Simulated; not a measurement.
Computed results, one entry a study.

## RuS3, from a guessed structure to a relaxed one

It takes space group Pm-3m (No. 221, cubic). Conventional cell: a = 4.642 Å, b = 4.642 Å, c = 4.642 Å, α = 90.00°, β = 90.00°, γ = 90.00°. Ru has 6 S at 2.32 Å nearest. Nearest to S lie 2 Ru at 2.32 Å. Farther neighbours and most contacts between anions are not listed.

```xyz
4
Lattice="4.6415 0.0000 0.0000 0.0000 4.6415 0.0000 0.0000 0.0000 4.6415" Properties=species:S:1:pos:R:3 pbc="T T T"
Ru    0.0000    0.0000    0.0000
S     2.3208    0.0000    0.0000
S     0.0000    2.3208    0.0000
S     0.0000    0.0000    2.3208
```

```yaml
method: DFT, PBE, plane-wave PAW, files of the set soft_1, scalar-relativistic, no spin, cell and ions relaxed at zero pressure; PAW set soft_1 (and 1 further level or step)
program: unnamed code
settings_of_one_run: cutoff 420 eV, 6×6×6 k-mesh, Fermi-Dirac occupations, smearing width 0.05 eV, PAW set soft 1
cost: 2 runs, 4.9 s in all on 4 threads of Arm Neoverse V2, shared host (the runs of this entry)
notes: Bands cross the Fermi level, so it is a metal or semimetal at this level. The runs have no spin, and magnetism wasn’t tested.
space_group_relaxed: Pm-3m
conventional_cell: a = 4.642, b = 4.642, c = 4.642 Å; α = 90.0°, β = 90.0°, γ = 90.0°
volume_per_atom: 25.00 Å³ (guess 22.72)
```

RuS3 relaxes to Pm-3m with a = 4.642, b = 4.642 and c = 4.642 Å. The guessed volume was 9 % too small.

[Logs are printed without paths, hosts, clocks, repeated set-up lines and the standing remarks that a program may print on its own settings, such as how far it seeks lower states.]

[Hosts, paths, dates, database ids (printed as entryN), source tags and the programs' standing remarks are cut or masked in the printed files.]
